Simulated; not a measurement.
# The 1T-HfS2 bilayer (AA) between two gates, part 3 of 3

Aim: screening and gap of the neutral 1T-HfS2 bilayer (AA) between oppositely charged gates.

Plane-wave DFT, PBE-D3(BJ), built-in PAW (set soft_1); PAW set soft_1 (the session's first sound run).

So far, gap along the path (eV): step 3 (gated layer, displacement field 0) 1.13; step 4 (displacement field 0.905 V/nm) 1.08; step 5 (displacement field 1.81 V/nm) 1.00.

### 6. Gated layer, displacement field 2.71 V/nm

File input.yaml:

```yaml
crystal:
  lattice:
    - [3.6117701218, 0.0, 0.0]
    - [-1.8058850609, 3.1278846781, 0.0]
    - [0.0, 0.0, 48.1097687458]
  atoms:
    - { symbol: S, position: [0.6666666667, 0.3333333333, 0.4094802472] }
    - { symbol: Hf, position: [0.0, 0.0, 0.4397887068] }
    - { symbol: S, position: [0.3333333333, 0.6666666667, 0.4700328987] }
    - { symbol: S, position: [0.6666666667, 0.3333333333, 0.5299671013] }
    - { symbol: Hf, position: [0.0, 0.0, 0.5602112932] }
    - { symbol: S, position: [0.3333333333, 0.6666666667, 0.5905197528] }
  periodic: [true, true, false]
  symmetry: { detect: true }
kpoints:
  mp_grid: { grid: [24, 24, 1] }
  band_path:
    path: [[0, 0, 0], [0.5, 0, 0], [0.33333333, 0.33333333, 0], [0, 0, 0]]
    npoints: 16
hamiltonian:
  xc: pbe
  dispersion: d3bj
  pseudopotentials: { kind: paw, paw: { folder: soft_1 } }
scf:
  occupations: { method: fermi_dirac, width: 0.02585 }
  convergence: { dr2_threshold: 1.0e-10 }
output:
  forces: true
  eigenvalues: true
  write_potential: true
  write_density: true
  volumetric_format: npy
external_charges:
  - { charge: 0, barrier: 10, axis: 3, height: 31.91, sigma: 0.25 }
  - { charge: -0.016946, axis: 3, height: 33.41, sigma: 0.5 }
  - { charge: 0, barrier: 10, axis: 3, height: 16.2, sigma: 0.25 }
  - { charge: 0.016946, axis: 3, height: 14.7, sigma: 0.5 }
```

Command:

```
$ dft run input.yaml --threads 4 --pin off --max-ram 8192MiB --backend cpu --events-out ev --progress --plain --runs-dir out
```

Numbers of over 12 decimals in the logs are rounded to 6 here.

The program printed:

```text
[...]
Crystal: 6 atoms, lattice volume = 543.506 Å³
Basis set: ecut = 420 eV, 10481 PW (Γ), exchange–correlation on 50×50×648 points (8 copies of the dense FFT grid, shifted against one another)
Bands: 46, of which v1, the nominal top of the filled ones, is band 38 counted from 1 (37 counted from 0)
Symmetry: 6 space group operations
k-points: 61 of 576 (time reversal used)
[...]
--- Band table (eV; the first three rows and the last of 61) ---
  k-point 0: bands = [... 34 lower, -6.4928, -6.4928, -6.1957, -6.1957, -4.4134, -4.4134, -4.1307, -4.1307, ... 4 higher]
  k-point 1: bands = [... 34 lower, -6.5999, -6.5503, -6.3377, -6.2518, -4.3944, -4.3436, -4.1112, -4.0606, ... 4 higher]
  k-point 2: bands = [... 34 lower, -6.7299, -6.6981, -6.5512, -6.3967, -4.3915, -4.1588, -4.1078, -3.8757, ... 4 higher]
  k-point 60: bands = [... 34 lower, -8.3759, -8.1165, -8.0337, -7.9620, -3.6517, -3.3501, -2.9146, -2.8894, ... 4 higher]
[key lines of the parts left out:]
SCF converged after 17 iterations
Free energy (F): -35063.697632 eV
Fermi energy:    -5.753955 eV
```

Wall time 61 s (4 threads of Intel Xeon Platinum 8375C at 2.90GHz (Ice Lake), shared host); peak memory 1.6 GiB.

The electronic bands at the labelled points (eV, zero at the Fermi level of the run, which the smearing sets inside the gap):

```
  point  band 35  band 36  band 37  band 38  band 39  band 40  band 41  band 42
      Γ    -0.74    -0.74    -0.44    -0.44     1.34     1.34     1.62     1.62
halfway    -1.65    -1.38    -1.33    -0.93     0.91     1.20     2.63     2.92
      M    -2.22    -1.80    -1.58    -1.48     0.47     0.76     3.47     3.56
halfway    -2.69    -2.35    -2.15    -1.77     1.32     1.64     3.21     3.25
      K    -2.62    -2.36    -2.28    -2.21     2.10     2.40     2.84     2.86
halfway    -2.30    -2.04    -1.36    -1.05     1.65     1.87     1.99     2.25
      Γ    -0.74    -0.74    -0.44    -0.44     1.34     1.34     1.62     1.62
```

The gap, the smaller of path and mesh, is 0.912 eV.

### 7. Gated layer, displacement field 3.62 V/nm

input.yaml: that of step 6 with these lines changed.

```diff
@@ -29,2 +29,3 @@
   eigenvalues: true
+  dos: { projected: true, e_range: [-3, 3], de: 0.01 }
   write_potential: true
@@ -32,6 +33,7 @@
   volumetric_format: npy
+  elf: true
 external_charges:
   - { charge: 0, barrier: 10, axis: 3, height: 31.91, sigma: 0.25 }
-  - { charge: -0.016946, axis: 3, height: 33.41, sigma: 0.5 }
+  - { charge: -0.022594, axis: 3, height: 33.41, sigma: 0.5 }
   - { charge: 0, barrier: 10, axis: 3, height: 16.2, sigma: 0.25 }
-  - { charge: 0.016946, axis: 3, height: 14.7, sigma: 0.5 }
+  - { charge: 0.022594, axis: 3, height: 14.7, sigma: 0.5 }
```

The program printed:

```text
[...]
Crystal: 6 atoms, lattice volume = 543.506 Å³
Basis set: ecut = 420 eV, 10481 PW (Γ), exchange–correlation on 50×50×648 points (8 copies of the dense FFT grid, shifted against one another)
Bands: 46, of which v1, the nominal top of the filled ones, is band 38 counted from 1 (37 counted from 0)
Symmetry: 6 space group operations
k-points: 61 of 576 (time reversal used)
[...]
--- Band table (eV; the first three rows and the last of 61) ---
  k-point 0: bands = [... 34 lower, -6.5409, -6.5409, -6.1526, -6.1526, -4.4621, -4.4621, -4.0867, -4.0867, ... 4 higher]
  k-point 1: bands = [... 34 lower, -6.6119, -6.5982, -6.2949, -6.2088, -4.4431, -4.3923, -4.0672, -4.0165, ... 4 higher]
  k-point 2: bands = [... 34 lower, -6.7456, -6.6919, -6.5339, -6.3541, -4.4402, -4.2075, -4.0640, -3.8316, ... 4 higher]
  k-point 60: bands = [... 34 lower, -8.4036, -8.0921, -7.9839, -7.9305, -3.6983, -3.3083, -2.9562, -2.9307, ... 4 higher]
[key lines of the parts left out:]
SCF converged after 17 iterations
Free energy (F): -35063.682092 eV
Fermi energy:    -5.756208 eV
```

It took 68 s on 4 threads; peak memory 1.8 GiB.

The gap, the smaller of path and mesh, is 0.822 eV.

### 8. Gated layer, displacement field -1.81 V/nm

input.yaml: that of step 7 with these lines changed.

```diff
@@ -36,4 +36,4 @@
   - { charge: 0, barrier: 10, axis: 3, height: 31.91, sigma: 0.25 }
-  - { charge: -0.022594, axis: 3, height: 33.41, sigma: 0.5 }
+  - { charge: 0.011297, axis: 3, height: 33.41, sigma: 0.5 }
   - { charge: 0, barrier: 10, axis: 3, height: 16.2, sigma: 0.25 }
-  - { charge: 0.022594, axis: 3, height: 14.7, sigma: 0.5 }
+  - { charge: -0.011297, axis: 3, height: 14.7, sigma: 0.5 }
```

The program printed:

```text
[...]
Crystal: 6 atoms, lattice volume = 543.506 Å³
Basis set: ecut = 420 eV, 10481 PW (Γ), exchange–correlation on 50×50×648 points (8 copies of the dense FFT grid, shifted against one another)
Bands: 46, of which v1, the nominal top of the filled ones, is band 38 counted from 1 (37 counted from 0)
Symmetry: 6 space group operations
k-points: 61 of 576 (time reversal used)
[...]
--- Band table (eV; the first three rows and the last of 61) ---
  k-point 0: bands = [... 34 lower, -6.4465, -6.4465, -6.2384, -6.2384, -4.3653, -4.3653, -4.1754, -4.1754, ... 4 higher]
  k-point 1: bands = [... 34 lower, -6.5696, -6.5043, -6.3802, -6.2941, -4.3463, -4.2954, -4.1558, -4.1053, ... 4 higher]
  k-point 2: bands = [... 34 lower, -6.7670, -6.6527, -6.5641, -6.4384, -4.3434, -4.1524, -4.1106, -3.9204, ... 4 higher]
  k-point 60: bands = [... 34 lower, -8.3523, -8.1369, -8.0804, -7.9882, -3.6075, -3.3908, -2.8770, -2.8548, ... 4 higher]
[key lines of the parts left out:]
SCF converged after 16 iterations
Free energy (F): -35063.708738 eV
Fermi energy:    -5.752217 eV
```

Run time: 63 s. Hardware: 4 threads; peak memory 1.8 GiB; 4.1 min of CPU time.

The gap, the smaller of path and mesh, is 1.001 eV.

### 9. The series together

This step: plane-wave DFT, PBE-D3(BJ), built-in PAW (set soft_1); response to a displacement field between two gates; PAW set soft_1.

The potential behind each gate is read from every run and counted from the uncharged case.

This step gave:

- electrostatic distance between the gates: 9.254 Å
- geometric distance between the gates: 18.71 Å

Electron's potential behind the upper gate less behind the lower, less the value without field. The step of the electron's potential energy between the gates by displacement field D/eps0:

```
displacement field D/eps0 (V/nm)  step of the electron's potential energy between the gates (eV)
                           -1.81                                                           -1.68
                            0.00                                                               0
                            0.90                                                           0.838
                            1.81                                                            1.68
                            2.71                                                            2.51
                            3.62                                                            3.35
```

The smaller of the gaps on the path and on the k-mesh, counted as 0 under 0.03 eV. Gap against displacement field D/eps0:

```
displacement field D/eps0 (V/nm)  gap (eV)
                           -1.81      1.00
                            0.00      1.13
                            0.90      1.08
                            1.81      1.00
                            2.71     0.912
                            3.62     0.822
```

By hand: 3.62 V/nm over the 18.71 Å between the sheets would give 6.77 V in vacuum; the run has 3.35 V, as over 9.25 Å.

### 10. Varying the input

This step: plane-wave DFT, PBE-D3(BJ), built-in PAW (set soft_1).

An input spoilt on purpose, to show how the run answers: it repeats the earlier run at 0.905 V/nm with scf.max_iter to 2.

input.yaml: that of step 8 with these lines changed.

```diff
@@ -26,2 +26,3 @@
   convergence: { dr2_threshold: 1.0e-10 }
+  max_iter: 2
 output:
@@ -29,3 +30,2 @@
   eigenvalues: true
-  dos: { projected: true, e_range: [-3, 3], de: 0.01 }
   write_potential: true
@@ -33,7 +33,6 @@
   volumetric_format: npy
-  elf: true
 external_charges:
   - { charge: 0, barrier: 10, axis: 3, height: 31.91, sigma: 0.25 }
-  - { charge: 0.011297, axis: 3, height: 33.41, sigma: 0.5 }
+  - { charge: -0.005649, axis: 3, height: 33.41, sigma: 0.5 }
   - { charge: 0, barrier: 10, axis: 3, height: 16.2, sigma: 0.25 }
-  - { charge: -0.011297, axis: 3, height: 14.7, sigma: 0.5 }
+  - { charge: 0.005649, axis: 3, height: 14.7, sigma: 0.5 }
```

The program printed:

```text
Engine: dft, x86_64-unknown-linux-gnu
Pseudopotentials: kind: paw
Pseudopotential: S, paw, valence charge 6, recommended cutoff 420 eV (normal), soft_1/S.paw
Pseudopotential: Hf, paw, valence charge 26, recommended cutoff 420 eV (normal), soft_1/Hf.paw
Functional definition: PBE
  parameter kappa = 0.804
  parameter beta = 0.066725
  exchange = pbe_x(kappa = kappa, mu = beta*pi^2/3)
  correlation = pbe_c(beta = beta)
Crystal: 6 atoms, lattice volume = 543.506 Å³
Basis set: ecut = 420 eV, 10481 PW (Γ), exchange–correlation on 50×50×648 points (8 copies of the dense FFT grid, shifted against one another)
Bands: 46, of which v1, the nominal top of the filled ones, is band 38 counted from 1 (37 counted from 0)
Symmetry: 6 space group operations
k-points: 61 of 576 (time reversal used)
Non-local potential: S, projectors of the file, l = 0: 2, l = 1: 2, l = 2: 1
Non-local potential: Hf, projectors of the file, l = 0: 3, l = 1: 2, l = 2: 2, l = 3: 3
PAW form: soft (Blöchl's): semilocal exchange-correlation on the pseudo side does not see the compensation charge
PAW one-centre angular grid: S, 110 points (default); XC on 64 Gauss nodes
PAW one-centre angular grid: Hf, 590 points (default); XC on 64 Gauss nodes
Initial density: superposition of atomic densities (neutral atoms: chi_scale 0, normalization atom, screened)
Initial wavefunctions: pseudopotential atomic-orbital guess
Functional: x = pbe(κ = 0.804, μ = 0.219515), c = pbe(β = 0.066725)
SCF iter   1: F=—  HF=-35065.450150 eV  |F-HF|=—  |Δ(HF+E_count)|=         —  Δρ=2.62e-2  dr2=5.93e0  ethr=3.10e-3  ⟨swp⟩=15.6  Hψ=52950  notcnv=0
preconditioner: auto → Resta (q_TF=auto, 1.966 Å⁻¹)  ε∞=2.1  [insulator: Δε(μ)=2.077 eV  Ē_g=11.557 eV  σ=0.026 eV  W_gap=1.00  n_scr=30 (ndim 8)  ℏωp=12.3 eV  f_vac=0.743  D(μ)=0.00/eV (n_scr^D=0)  ε∞_Penn≈2.1  vacuum switching on, ρ_ref=9.7e-3 e/Å³]
SCF iter   2: F=—  HF=-35063.821948 eV  |F-HF|=—  |Δ(HF+E_count)|=    1.63e0  Δρ=1.02e-2  dr2=6.61e-1  ethr=3.10e-3  ⟨swp⟩=15.1  Hψ=33215  notcnv=0
Error: did not converge after 2 iterations: dr2 = 6.61e-1 (threshold 1.00e-10), under the density mixer `msr1`, which `scf.mixing.algorithm: auto` chose by the deck's other keys (type `scf.mixing.algorithm: msr1` to keep it); raise `scf.max_iter`, which need not help a stalled SCF, or adjust the mixing (`scf.mixing`) or, under a smearing, its width (`scf.occupations.width`, in either direction: another width is another result); this SCF holds its density and magnetisation to the symmetry operations that it keeps, and cannot end on a state that breaks one of them: if the state sought breaks one, re-run with `crystal.symmetry.detect: [rest of the remark cut]
```

Run time: 25 s. Hardware: 4 threads; peak memory 1.5 GiB.

The run stopped without converging, so none of its numbers is a property of the system.

The program's message: “Error: did not converge after 2 iterations: dr2 = 6.61e-1 (threshold 1.00e-10), under the density mixer `msr1`, which `scf.mixing.algorithm: auto` chose by the deck's other keys (type `scf.mixing.algo …”

The fault put into the input: too few SCF iterations.

### 11. A changed input: basis.ecutwfc = "550 eV"

Another changed input: it repeats the earlier run at 0.905 V/nm with basis.ecutwfc to 550 eV.

input.yaml: that of step 10 with these lines changed.

```diff
@@ -26,3 +26,2 @@
   convergence: { dr2_threshold: 1.0e-10 }
-  max_iter: 2
 output:
@@ -38 +37,3 @@
   - { charge: 0.005649, axis: 3, height: 14.7, sigma: 0.5 }
+basis:
+  ecutwfc: "550 eV"
```

The program printed:

```text
[...]
Crystal: 6 atoms, lattice volume = 543.506 Å³
Basis set: ecut = 550 eV, 15687 PW (Γ), exchange–correlation on 60×60×750 points (8 copies of the dense FFT grid, shifted against one another)
Bands: 46, of which v1, the nominal top of the filled ones, is band 38 counted from 1 (37 counted from 0)
Symmetry: 6 space group operations
k-points: 61 of 576 (time reversal used)
[...]
SCF iter   1: F=—  HF=-35065.449056 eV  |F-HF|=—  |Δ(HF+E_count)|=         —  Δρ=2.62e-2  dr2=5.96e0  ethr=3.10e-3  ⟨swp⟩=17.6  Hψ=22343  notcnv=0
[...]
SCF iter  17: F=-35063.719723 eV  HF=-35063.719723 eV  |F-HF|=3.71e-10  |Δ(HF+E_count)|=  2.40e-10  Δρ=4.58e-8  dr2=2.08e-11  ethr=1.00e-12  ⟨swp⟩=9.4  Hψ=21503  notcnv=0
SCF 1 converged in 17 iterations: F = -35063.719723 eV  dr2 = 2.08e-11
[...]
SCF converged after 17 iterations
Free energy (F): -35063.719723 eV
[...]
Internal energy: -35063.719723 eV  (E = F + TS)
E sigma→0 (E₀):  -35063.719723 eV
Fermi energy:    -5.750956 eV
[...]
--- Forces (eV/Å), atoms and charges each counted from 1 ---
  atom   1  S      0.00000000     0.00000000    -0.01291622
  atom   2  Hf     0.00000000    -0.00000000     0.03625293
  atom   3  S     -0.00000000    -0.00000000    -0.01649556
  atom   4  S      0.00000000     0.00000000    -0.01573669
  atom   5  Hf     0.00000000     0.00000000     0.03262716
  atom   6  S     -0.00000000    -0.00000000    -0.02329051
  external charge   1     0.00000000     0.00000000     0.00361224
  external charge   2     0.00000000     0.00000000    -0.00025563
  external charge   3     0.00000000     0.00000000    -0.00405223
  external charge   4     0.00000000     0.00000000     0.00025549
  max |Σ_I F_I| component, the external charges' with the atoms': 9.76e-7 eV/Å
--- Band table (eV; the first three rows and the last of 61) ---
  k-point 0: bands = [... 34 lower, -6.4052, -6.4052, -6.2779, -6.2779, -4.3180, -4.3180, -4.2202, -4.2202, ... 4 higher]
  k-point 1: bands = [... 34 lower, -6.5338, -6.4636, -6.4200, -6.3330, -4.2993, -4.2483, -4.2004, -4.1499, ... 4 higher]
  k-point 2: bands = [... 34 lower, -6.7995, -6.6133, -6.5722, -6.4760, -4.2965, -4.1968, -4.0634, -3.9652, ... 4 higher]
  k-point 60: bands = [... 34 lower, -8.3370, -8.1487, -8.1197, -8.0064, -3.5694, -3.4265, -2.8466, -2.8325, ... 4 higher]
```

It took 97 s on 4 threads; peak memory 2.2 GiB; 6.4 min of CPU time.

This step gave:

- gap on the k-mesh: 1.082 eV
- gap along the path: 1.082 eV
- smallest direct gap along the path: 1.960 eV
- gap, the smaller of path and mesh: 1.082 eV
- potential beyond the upper barrier and gate, less the barrier, from the Fermi level: 6.170 eV

The electronic bands at the labelled points (eV, zero at the Fermi level of the run, which the smearing sets inside the gap):

```
  point  band 35  band 36  band 37  band 38  band 39  band 40  band 41  band 42
      Γ    -0.65    -0.65    -0.53    -0.53     1.43     1.43     1.53     1.53
halfway    -1.57    -1.41    -1.34    -0.97     1.00     1.10     2.72     2.82
      M    -2.20    -1.73    -1.61    -1.55     0.56     0.68     3.56     3.66
halfway    -2.66    -2.40    -2.11    -1.82     1.39     1.57     3.30     3.35
      K    -2.59    -2.40    -2.37    -2.26     2.18     2.32     2.90     2.92
halfway    -2.22    -2.13    -1.28    -1.12     1.72     1.86     1.99     2.19
      Γ    -0.65    -0.65    -0.53    -0.53     1.43     1.43     1.53     1.53
```

```
                                                                                quantity  this run  earlier run  difference
                                                                 gap along the path (eV)     1.082        1.082      2.5e-4
                                                 smallest direct gap along the path (eV)     1.960        1.959      4.0e-4
                                                                  gap on the k-mesh (eV)     1.082        1.082      2.5e-4
potential beyond the upper barrier and gate, less the barrier, from the Fermi level (eV)     6.170        6.170           0
```

Nothing in the table moves by 0.01 in its unit.

### 12. Summary of results

| Item | Value |
| --- | --- |
| gap with uncharged gates | 1.13 eV |
| electrostatic distance between the gates | 9.25 Å |
| geometric distance between the gates | 18.7 Å |
| gap at 3.62 V/nm | 0.822 eV |

In words: The gap goes from 1.13 to 0.82 eV at 3.6 V/nm. The layers screen the field: the voltage is that of a vacuum gap 9.5 Å narrower than the real distance. The gates are charged sheets behind model barriers, not atoms. Gaps are the smaller of those on the path and on the mesh; band edges between these points would make them smaller still. Spin-orbit coupling is left out, which matters for the bands of elements this heavy.

[Logs are printed without paths, hosts, clocks, repeated set-up lines and the standing remarks that a program may print on its own settings, such as how far it seeks lower states.]

[Hosts, paths, dates, database ids (printed as entryN), source tags and the programs' standing remarks are cut or masked in the printed files.]

[Maps of the electrostatic potential energy from the program leave out the sawtooth potential of an applied field or a dipole correction, so their vacuum need not be flat; planar profiles and work functions include it.]
